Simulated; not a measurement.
# From PBEsol to G0W0: ZrSeS (1T monolayer)

How far does one-shot GW move the PBEsol gap of ZrSeS (1T monolayer)?

Method: PBEsol, then G0W0 on it, plane waves, PAW.

### Step 1. Set-up

The cell holds 3 atoms: 1 Zr, 1 S and 1 Se. Cell: a = 3.659 Å, b = 3.659 Å, c = 29.300 Å, α = 90.0°, β = 90.0°, γ = 120.0°. Vacuum lies along c.

The structure was relaxed with PBEsol-D3(BJ). The runs that relaxed it are not among those shown. The Coulomb interaction is cut off across the vacuum.

The logs state that the PAW files were generated under PBE.

### Step 2. The PBEsol band structure

Levels along a band path and on the mesh show where this functional puts the band edges.

This step: DFT, PBEsol, plane waves, PAW; PAW set soft_1.

Contents of input.yaml:

```yaml
crystal:
  lattice:
    - [3.6593573383, 0.0, 0.0]
    - [-1.8296786691, 3.1690964165, 0.0]
    - [0.0, 0.0, 29.3]
  atoms:
    - { symbol: Zr, position: [0.0, 0.0, 0.5040605163] }
    - { symbol: S, position: [0.3333333333, 0.6666666667, 0.5518313678] }
    - { symbol: Se, position: [0.6666666667, 0.3333333333, 0.4481686322] }
  periodic: [true, true, false]
kpoints:
  mp_grid: { grid: [6, 6, 1] }
  band_path:
    path:
      - [0, 0, 0]
      - [0.5, 0, 0]
      - [0.3333333333333, 0.3333333333333, 0]
      - [0, 0, 0]
    npoints: 10
hamiltonian:
  xc: pbesol
  pseudopotentials: { kind: paw, paw: { folder: soft_1 }, xc_functional: pbe }
scf:
  occupations: { method: fermi_dirac, width: 0.02 }
  n_extra_bands: 5
output:
  eigenvalues: true
  write_density: true
  write_potential: true
  elf: true
  volumetric_format: npy
```

Launch:

```console
$ dft run input.yaml --threads 4 --pin off --max-ram 17510MiB --backend cpu --events-out ev --progress --plain --runs-dir out
```

Numbers of over 12 decimals in the logs are rounded to 6 here.

The log of the run:

```text
scf.n_extra_bands = 5 over 17 filled bands (N_el = 34.0): the run solves 22 bands
Engine: dft, aarch64-unknown-linux-gnu
Pseudopotentials: kind: paw
Pseudopotential: Zr, paw, valence charge 12, recommended cutoff 420 eV (normal), soft_1/Zr.paw
Pseudopotential: S, paw, valence charge 6, recommended cutoff 420 eV (normal), soft_1/S.paw
Pseudopotential: Se, paw, valence charge 16, recommended cutoff 420 eV (normal), soft_1/Se.paw
Functional definition: PBEsol
  exchange = pbesol_x
  correlation = pbesol_c
Crystal: 3 atoms, lattice volume = 339.788 Å³
Basis set: ecut = 420 eV, 6577 PW (Γ)
Bands: 22, of which v1, the nominal top of the filled ones, is band 17 counted from 1 (16 counted from 0)
Symmetry: 6 space group operations
Space group: P3m1 (ITA 156), of the structure as read, at distance tolerance 7.0e-5 Å
k-points: 7 of 36 (time reversal used)
Non-local potential: Zr, projectors of the file, l = 0: 3, l = 1: 2, l = 2: 2, l = 3: 1
Non-local potential: S, projectors of the file, l = 0: 2, l = 1: 2, l = 2: 1
Non-local potential: Se, projectors of the file, l = 0: 2, l = 1: 2, l = 2: 3, l = 3: 1
PAW form: soft (Blöchl's): semilocal exchange-correlation on the pseudo side does not see the compensation charge
PAW frozen core: Zr, regenerated for the run's functional, and the local potential with it (the file was generated under x = pbe(κ = 0.804, μ = 0.219515), c = pbe(β = 0.066725))
PAW frozen core: S, regenerated for the run's functional, and the local potential with it (the file was generated under x = pbe(κ = 0.804, μ = 0.219515), c = pbe(β = 0.066725))
PAW frozen core: Se, regenerated for the run's functional, and the local potential with it (the file was generated under x = pbe(κ = 0.804, μ = 0.219515), c = pbe(β = 0.066725))
PAW one-centre angular grid: Zr, 590 points (default); XC on 64 Gauss nodes
PAW one-centre angular grid: S, 110 points (default); XC on 64 Gauss nodes
PAW one-centre angular grid: Se, 590 points (default); XC on 64 Gauss nodes
Initial density: superposition of atomic densities (neutral atoms: chi_scale 0, normalization atom)
Initial wavefunctions: pseudopotential atomic-orbital guess
Functional: x = pbesol(κ = 0.804, μ = 0.123457), c = pbesol(β = 0.046)
SCF iter   1: F=—  HF=-10442.729491 eV  |F-HF|=—  |Δ(HF+E_count)|=         —  Δρ=1.95e-2  dr2=2.02e0  ethr=3.10e-3  ⟨swp⟩=16.0  Hψ=1303  notcnv=0
preconditioner: auto → none  [insulator: Δε(μ)=1.101 eV  Ē_g=8.746 eV  σ=0.020 eV  W_gap=1.00  n_scr=16 (ndim 8)  ℏωp=8.1 eV  f_vac=0.759  D(μ)=0.00/eV (n_scr^D=0)  ε∞_Penn≈1.8]
SCF iter   2: F=—  HF=-10442.135035 eV  |F-HF|=—  |Δ(HF+E_count)|=   5.94e-1  Δρ=8.69e-3  dr2=3.20e-1  ethr=3.10e-3  ⟨swp⟩=4.9  Hψ=464  notcnv=0  defer=6
SCF iter   3: F=—  HF=-10442.142024 eV  |F-HF|=—  |Δ(HF+E_count)|=   6.99e-3  Δρ=5.44e-3  dr2=4.62e-1  ethr=9.40e-4  ⟨swp⟩=4.3  Hψ=328  notcnv=0  defer=6
SCF iter   4: F=—  HF=-10442.094595 eV  |F-HF|=—  |Δ(HF+E_count)|=   4.74e-2  Δρ=3.30e-3  dr2=1.30e-1  ethr=9.40e-4  ⟨swp⟩=4.0  Hψ=291  notcnv=0  defer=5
SCF iter   5: F=—  HF=-10442.080686 eV  |F-HF|=—  |Δ(HF+E_count)|=   1.39e-2  Δρ=1.80e-3  dr2=2.18e-2  ethr=3.82e-4  ⟨swp⟩=3.3  Hψ=279  notcnv=0  defer=5
SCF iter   6: F=—  HF=-10442.078974 eV  |F-HF|=—  |Δ(HF+E_count)|=   1.71e-3  Δρ=1.14e-3  dr2=7.21e-3  ethr=6.40e-5  ⟨swp⟩=2.3  Hψ=233  notcnv=0  defer=5
SCF iter   7: F=—  HF=-10442.078321 eV  |F-HF|=—  |Δ(HF+E_count)|=   6.53e-4  Δρ=4.22e-4  dr2=1.09e-3  ethr=2.12e-5  ⟨swp⟩=2.0  Hψ=210  notcnv=0  defer=5
SCF iter   8: F=—  HF=-10442.078231 eV  |F-HF|=—  |Δ(HF+E_count)|=   9.03e-5  Δρ=8.70e-5  dr2=5.47e-5  ethr=3.21e-6  ⟨swp⟩=2.6  Hψ=219  notcnv=0  defer=5
SCF iter   9: F=—  HF=-10442.078219 eV  |F-HF|=—  |Δ(HF+E_count)|=   1.20e-5  Δρ=1.88e-5  dr2=2.49e-6  ethr=1.61e-7  ⟨swp⟩=3.4  Hψ=325  notcnv=0  defer=5
SCF iter  10: F=-10442.078218 eV  HF=-10442.078218 eV  |F-HF|=6.01e-8  |Δ(HF+E_count)|=   6.43e-7  Δρ=3.90e-6  dr2=8.02e-8  ethr=2.94e-10  ⟨swp⟩=12.3  Hψ=840  notcnv=0
SCF 1 converged in 10 iterations: F = -10442.078218 eV  dr2 = 8.02e-8
  greatest PAW one-centre occupation: 1.000 electrons in one spin orbital (limit 2), on the Se atom at site 2 (counted from 0), in its partial waves of l = 2
NSCF: frozen V_eff on 31 k-points
WARN: The output density's exchange-correlation potential varies sharply where the density is thin. Do not read a vacuum level from v_tot or v_xc, or from such a field of the output density. On a cell that repeats whose density bears no net charge and no dipole along the vacuum's axis use v_es (v_loc + v_h of the components); under efield.dipole_correction with no amplitude use v_es + v_field, which holds any externa [...]
SCF converged after 10 iterations
Free energy (F): -10442.078218 eV
Harris-Foulkes:  -10442.078218 eV  (|F-HF|=6.01e-8)
Internal energy: -10442.078218 eV  (E = F + TS)
E sigma→0 (E₀):  -10442.078218 eV
Entropy (-TS):   -0.000000 eV (-0.000 meV/atom)
Fermi energy:    -5.483091 eV
--- Per-component energies (eV) ---
  E_band       = -1003.073574
  E_kinetic    = 533.228186
  E_local      = -56538.229396  (includes V_loc(G=0)·N_el)
  E_nonlocal   = -243.685250
  E_hartree    = 27947.788412
  E_xc         = -327.027622
  E_vxc        = -356.196923  (∫ρ·V_xc dr)
  E_paw        = -5587.953793  (= ΣΔE_a)
  E_vpaw       = -293.756848  (= ΣTr[D̂ρ^β])
  E_aug_tail   = -0.000401  (compensation charges beyond the density's cutoff)
  E_ewald      = 23772.565524
  E_core_change = 1.236122  (= ΣΔE_core)
  E_smearing   = -0.000000  (= −TS)
  E_closure    = 0.000000  (closes the sum)
  Σ components = -10442.078218   (vs F -10442.078218, Δ=0.00e0)
--- Band table (eV; the first three rows and the last of 7) ---
  k-point 0: bands = [... 13 lower, -8.6721, -7.0630, -5.7193, -5.7193, -4.5540, -4.5540, -3.8141, -0.9292, ... 1 higher]
  k-point 1: bands = [... 13 lower, -8.5471, -7.4106, -6.5762, -6.3989, -4.5908, -3.7391, -3.3582, -1.7927, ... 1 higher]
  k-point 2: bands = [... 13 lower, -8.6226, -8.4787, -6.9867, -6.7913, -5.0547, -3.0426, -2.8174, -1.0183, ... 1 higher]
  k-point 6: bands = [... 13 lower, -9.2989, -8.1090, -7.8805, -7.8142, -3.7328, -3.2432, -3.0109, -1.0001, ... 1 higher]
```

The job ended after 6.8 s (4 threads of Arm Neoverse V1, shared host; peak memory 0.54 GiB; 22 s of CPU time).

Numbers from this step:

- filled bands: 17
- gap: 0.4806 eV
- valence top at: Γ
- conduction bottom at: M
- least direct gap: 1.165 eV
- cell height: 29.30 Å
- thickness between outer atoms: 3.037 Å
- ionisation potential (top face): 5.697 eV
- electron affinity (top face): 5.217 eV

Over mesh and path the gap is 0.481 eV, from k = Γ to k = (0.500, 0.000, 0.000). The least direct gap found is 1.165 eV, at k = Γ. The program's warnings for this run: xc potential rough in thin density.

Electronic bands along the path, in eV, zero at the top of the highest nominally filled band:

```csv
point,band 14,band 15,band 16,band 17,band 18,band 19,band 20,band 21
Γ,-2.95,-1.34,0.00,0.00,1.17,1.17,1.91,4.79
halfway,-2.76,-2.65,-0.97,-0.91,0.88,2.40,2.63,4.07
M,-2.83,-2.81,-1.61,-1.06,0.48,2.93,3.29,5.13
halfway,-2.83,-2.58,-2.10,-1.67,1.28,2.82,2.97,4.51
K,-3.58,-2.39,-2.16,-2.09,1.99,2.48,2.71,4.72
halfway,-3.10,-2.45,-1.69,-0.92,1.46,1.91,3.02,4.05
Γ,-2.95,-1.34,0.00,0.00,1.17,1.17,1.91,4.79
```

Valence density in the ca plane at fractional y = 0.000, with atoms of Zr within 0.2 Å of it. It is the smooth field of the valence electrons, not physical close to the nuclei.

Values in e/Å³, 6 rows by 16 columns, each cell a mean:
```
0.0 0.0 0.0 0.0 0.0 0.0 0.0 0.1 2.3 2.3 0.1 0.0 0.0 0.0 0.0 0.0
0.0 0.0 0.0 0.0 0.0 0.0 0.1 0.2 0.5 0.5 0.2 0.0 0.0 0.0 0.0 0.0
0.0 0.0 0.0 0.0 0.0 0.0 0.1 0.4 0.2 0.2 0.3 0.1 0.0 0.0 0.0 0.0
0.0 0.0 0.0 0.0 0.0 0.0 0.1 0.3 0.2 0.2 0.3 0.1 0.0 0.0 0.0 0.0
0.0 0.0 0.0 0.0 0.0 0.0 0.1 0.2 0.9 0.9 0.2 0.0 0.0 0.0 0.0 0.0
0.0 0.0 0.0 0.0 0.0 0.0 0.0 0.1 2.7 2.7 0.1 0.0 0.0 0.0 0.0 0.0
```
Columns run along c (16.0 Å, from fractional 0.20 to 0.75 of the cell), rows up along a (3.7 Å). Atoms in or near the plane, at fractional coordinates: Zr at (0.50, 0.00).

ELF in the ca plane at fractional y = 0.000, with atoms of Zr within 0.2 Å of it. It is the smooth field of the valence electrons, not physical close to the nuclei.

Ten even steps from '0' (0.00) to '9' (0.79), each cell a mean:
```
00000000000000000001116967930000000000000000
00000000000000000123323899622321000000000000
00000000000000002467763233246753100000000000
00000000000000024689986312589986310000000000
00000000000000125899997424799997410000000000
00000000000000025789997423699986310000000000
00000000000000013578874212368874200000000000
00000000000000001245542576324532000000000000
00000000000000000012215989821110000000000000
00000000000000000001016835930000000000000000
```
Columns run along c (16.0 Å, from fractional 0.20 to 0.75 of the cell), rows up along a (3.7 Å). Atoms in or near the plane, at fractional coordinates: Zr at (0.50, 0.00).

### Step 3. The quasiparticle correction

G0W0 replaces the xc potential by a self-energy built once from the orbitals of the start. Levels are corrected in the window of bands that the input names, at points of the mesh.

This step: G0W0 on PBEsol, plane waves, PAW; PAW set soft_1.

input.yaml, the sections that differ from step 2:

```yaml
kpoints:
  mp_grid: { grid: [6, 6, 1] }
scf:
  occupations: { method: fixed }
  convergence: { dr2_threshold: 1.0e-10 }
gw:
  n_empty_bands: 501
  ecut_chi: 75.0
  qp_bands: [v2, c2]
  qp_kpoints: band_edges
  screening: { model: contour_deformation }
# crystal, hamiltonian: as in step 2
# output: removed
```

The log of the run:

```text
[...]
Crystal: 3 atoms, lattice volume = 339.788 Å³
Basis set: ecut = 420 eV, 6577 PW (Γ)
Bands: 21, of which v1, the nominal top of the filled ones, is band 17 counted from 1 (16 counted from 0)
Symmetry: 6 space group operations
[...]
k-points: 7 of 36 (time reversal used)
[...]
SCF iter   1: F=—  HF=-10442.730842 eV  |F-HF|=—  |Δ(HF+E_count)|=         —  Δρ=1.95e-2  dr2=2.02e0  ethr=3.10e-3  ⟨swp⟩=7.7  Hψ=875  notcnv=0  defer=14
[...]
SCF iter  16: F=-10442.078218 eV  HF=-10442.078218 eV  |F-HF|=2.55e-11  |Δ(HF+E_count)|=  1.64e-11  Δρ=1.73e-8  dr2=1.25e-11  ethr=1.00e-12  ⟨swp⟩=3.3  Hψ=325  notcnv=0
SCF 1 converged in 16 iterations: F = -10442.078218 eV  dr2 = 1.25e-11
[...]
NSCF: frozen V_eff on 7 k-points
G₀W₀ screening: q 1/7
[... further progress lines ...]
SCF converged after 16 iterations
Free energy (F): -10442.078218 eV
[...]
Internal energy: -10442.078218 eV  (E = F + TS)
E sigma→0 (E₀):  -10442.078218 eV
Fermi energy:    -5.719306 eV
[...]
--- Band table (eV; the first three rows and the last of 7) ---
  k-point 0: bands = [... 13 lower, -8.6721, -7.0630, -5.7193, -5.7193, -4.5541, -4.5541, -3.8142, -0.9293]
  k-point 1: bands = [... 13 lower, -8.5471, -7.4106, -6.5762, -6.3989, -4.5909, -3.7392, -3.3583, -1.7927]
  k-point 2: bands = [... 13 lower, -8.6226, -8.4787, -6.9867, -6.7913, -5.0547, -3.0427, -2.8175, -1.0184]
  k-point 6: bands = [... 13 lower, -9.2989, -8.1090, -7.8805, -7.8142, -3.7328, -3.2432, -3.0110, -1.0001]
--- G₀W₀: contour deformation, 8 samples at zero and on the imaginary axis and 2 off it, 36 q-points, 501 empty bands' worth ---
  eigenvalues of the whole cell's RPA ε∞ on this k-mesh (on a slab, of 1 + 4πα/V) = 1.1634, 5.3492, 5.3492; static W/v taken at q = 0 is 0.407945
  bands read: the sum over 518 bands ends inside a degenerate multiplet in 1 slot, whose members it reads at an even weight; the widest, k=0: bands 518 to 519 (counted from 1) at 1/2 each
  gw.qp_kpoints: band_edges: 6 of 7 stored k-points solved, in 1 pass; an edge of the gap read off the rows below is read off those points alone
    valence top: of the k-points left out ik 5 came nearest to being solved in a further pass, in band 17 (counted from 1, as in the quasiparticle table): it holds the edge there only if its correction is more favourable than any solved in that band by at least 1.521 eV; those differ by 0.167 eV
    conduction bottom: of the k-points left out ik 5 came nearest to being solved in a further pass, in band 18 (counted from 1, as in the quasiparticle table): it holds the edge there only if its correction is more favourable than any solved in that band by at least 0.848 eV; those differ by 0.124 eV
    ik  band        ε_KS         Σx   Σc(E_QP)       V_xc       Z   E_QP_lin       E_QP  E_QP is
     0    16     -5.7193   -17.6358     1.4367   -15.9036  0.6918    -6.0198    -6.0146  root
     0    17     -5.7193   -17.6358     1.4367   -15.9036  0.6918    -6.0198    -6.0146  root
     0    18     -4.5541   -10.5724    -4.8054   -16.0813  0.6830    -3.8089    -3.8506  root
     0    19     -4.5541   -10.5724    -4.8054   -16.0813  0.6830    -3.8089    -3.8506  root
     1    16     -6.5762   -17.1048     1.9919   -14.7204  0.6774    -6.9795    -6.9687  root
     1    17     -6.3989   -17.0012     1.2571   -15.4894  0.6841    -6.6574    -6.6535  root
     1    18     -4.5909   -10.3651    -4.5248   -15.5313  0.6838    -3.9168    -3.9495  root
     1    19     -3.7392   -11.1203    -4.8460   -16.6129  0.6663    -3.0569    -3.0925  root
     2    16     -6.9867   -17.3779     2.1722   -14.8219  0.6676    -7.3828    -7.3706  root
     2    17     -6.7913   -17.3935     1.7527   -15.3124  0.6781    -7.1269    -7.1196  root
     2    18     -5.0547   -10.0225    -4.1897   -14.8049  0.6897    -4.4364    -4.4621  root
     2    19     -3.0427   -10.9325    -5.6588   -17.3088  0.6553    -2.2808    -2.3253  root
     3    16     -7.3310   -17.3307     2.3337   -14.5782  0.6604    -7.7642    -7.7499  root
     3    17     -6.7750   -17.6612     1.9754   -15.3149  0.6787    -7.1552    -7.1459  root
     3    18     -5.2388   -10.1996    -4.0096   -14.7889  0.6904    -4.6362    -4.6592  root
     3    19     -2.7853   -11.1480    -6.0967   -18.0183  0.6498    -1.9507    -2.0118  root
     4    16     -7.4095   -16.9771     1.7730   -14.9391  0.6588    -7.6789    -7.6745  root
     4    17     -6.6348   -17.5796     2.0810   -15.1143  0.6753    -7.0293    -7.0191  root
     4    18     -4.2607   -10.1672    -4.8098   -15.6146  0.6751    -3.5889    -3.6230  root
     4    19     -3.8128   -10.5246    -4.5241   -15.6398  0.6714    -3.1961    -3.2217  root
     6    16     -7.8805   -17.6052     2.3691   -14.9168  0.6382    -8.2070    -8.1997  root
     6    17     -7.8142   -17.5189     2.6790   -14.4179  0.6557    -8.2516    -8.2361  root
     6    18     -3.7328   -10.0263    -5.4153   -16.1336  0.6689    -2.9981    -3.0408  root
     6    19     -3.2432   -10.7293    -5.2285   -16.6177  0.6554    -2.5472    -2.5833  root
```

Wall time 7.5 min (4 threads); peak memory 5.3 GiB; 28 min of CPU time.

Numbers from this step:

```yaml
bands_summed: 518
plane_waves_in_the_screening_matrix: 539
q_points_in_the_mesh: 36
g0w0_gap_over_the_corrected_points: 1.355 eV
k_of_the_valence_top: 0, 0, 0
k_of_the_conduction_bottom: 0, -0.5, 0
starting_gap_on_the_mesh: 0.4805 eV
z_at_the_valence_top: 0.6918
z_at_the_conduction_bottom: 0.6904
least_direct_g0w0_gap_over_the_corrected_points: 2.164 eV
```

Over 6 of 7 irreducible mesh points the G0W0 gap is 1.355 eV, from k = Γ to k = (0.000, -0.500, 0.000). The PBEsol gap of this run on the mesh is 0.480 eV. The two states that bound the G0W0 gap lie that far apart at the start, so the correction of the gap is 1.355 − 0.480 = +0.875 eV.

Labels follow the order of the start: v1 is the top filled band, c1 the lowest empty one; levels that stay degenerate share a row, the window can cut a multiplet, doubted levels are not marked in this list, bands outside the window were not corrected, and the list may be a part of the corrected levels. Levels before and after the correction, in eV, zero at the valence-band top of each column:

|  | conduction bottom | valence top |
| --- | --- | --- |
| Kohn-Sham | 0.48 | 0.00 |
| G0W0 | 1.36 | 0.00 |

|  | level | occupation | energy (eV) |
| --- | --- | --- | --- |
| Kohn-Sham | Γ v2-v1 | 2 | 0.000 |
| Kohn-Sham | Γ c1-c2 | 0 | 1.165 |
| Kohn-Sham | (0 -0.5 0) v2 | 2 | -1.612 |
| Kohn-Sham | (0 -0.5 0) v1 | 2 | -1.056 |
| Kohn-Sham | (0 -0.5 0) c1 | 0 | 0.480 |
| Kohn-Sham | (0 -0.5 0) c2 | 0 | 2.934 |
| G0W0 | Γ v2-v1 | 2 | 0.000 |
| G0W0 | Γ c1-c2 | 0 | 2.164 |
| G0W0 | (0 -0.5 0) v2 | 2 | -1.735 |
| G0W0 | (0 -0.5 0) v1 | 2 | -1.131 |
| G0W0 | (0 -0.5 0) c1 | 0 | 1.355 |
| G0W0 | (0 -0.5 0) c2 | 0 | 4.003 |

The parts of the quasiparticle energy for the two states that bound the G0W0 gap, in eV on the run's own scale (QP = start + Σx + Σc − Vxc, with Σc at the quasiparticle energy):

| edge | k | band | start | Σx | Σc | Vxc | Z | QP |
| --- | --- | --- | --- | --- | --- | --- | --- | --- |
| valence top | Γ | 16 | −5.719 | −17.636 | 1.437 | −15.904 | 0.692 | −6.015 |
| conduction bottom | (0.000, -0.500, 0.000) | 18 | −5.239 | −10.200 | −4.010 | −14.789 | 0.690 | −4.659 |

(Part 1 of 2 ends here.)

[Paths, hosts, dates, memory and timing lines, banners, echoed tables and standing remarks are left out of the program output.]

[Logs are printed without paths, hosts, clocks, repeated set-up lines and the standing remarks that a program may print on its own settings, such as how far it seeks lower states.]

[Runs of the session that timed out or met a known fault of the program may be left out.]

[Cells called generated may have been cut or substituted from an entry of the Crystallography Open Database or the Materials Project.]

[Hosts, paths, dates, database ids (printed as entryN), source tags and the programs' standing remarks are cut or masked in the printed files.]
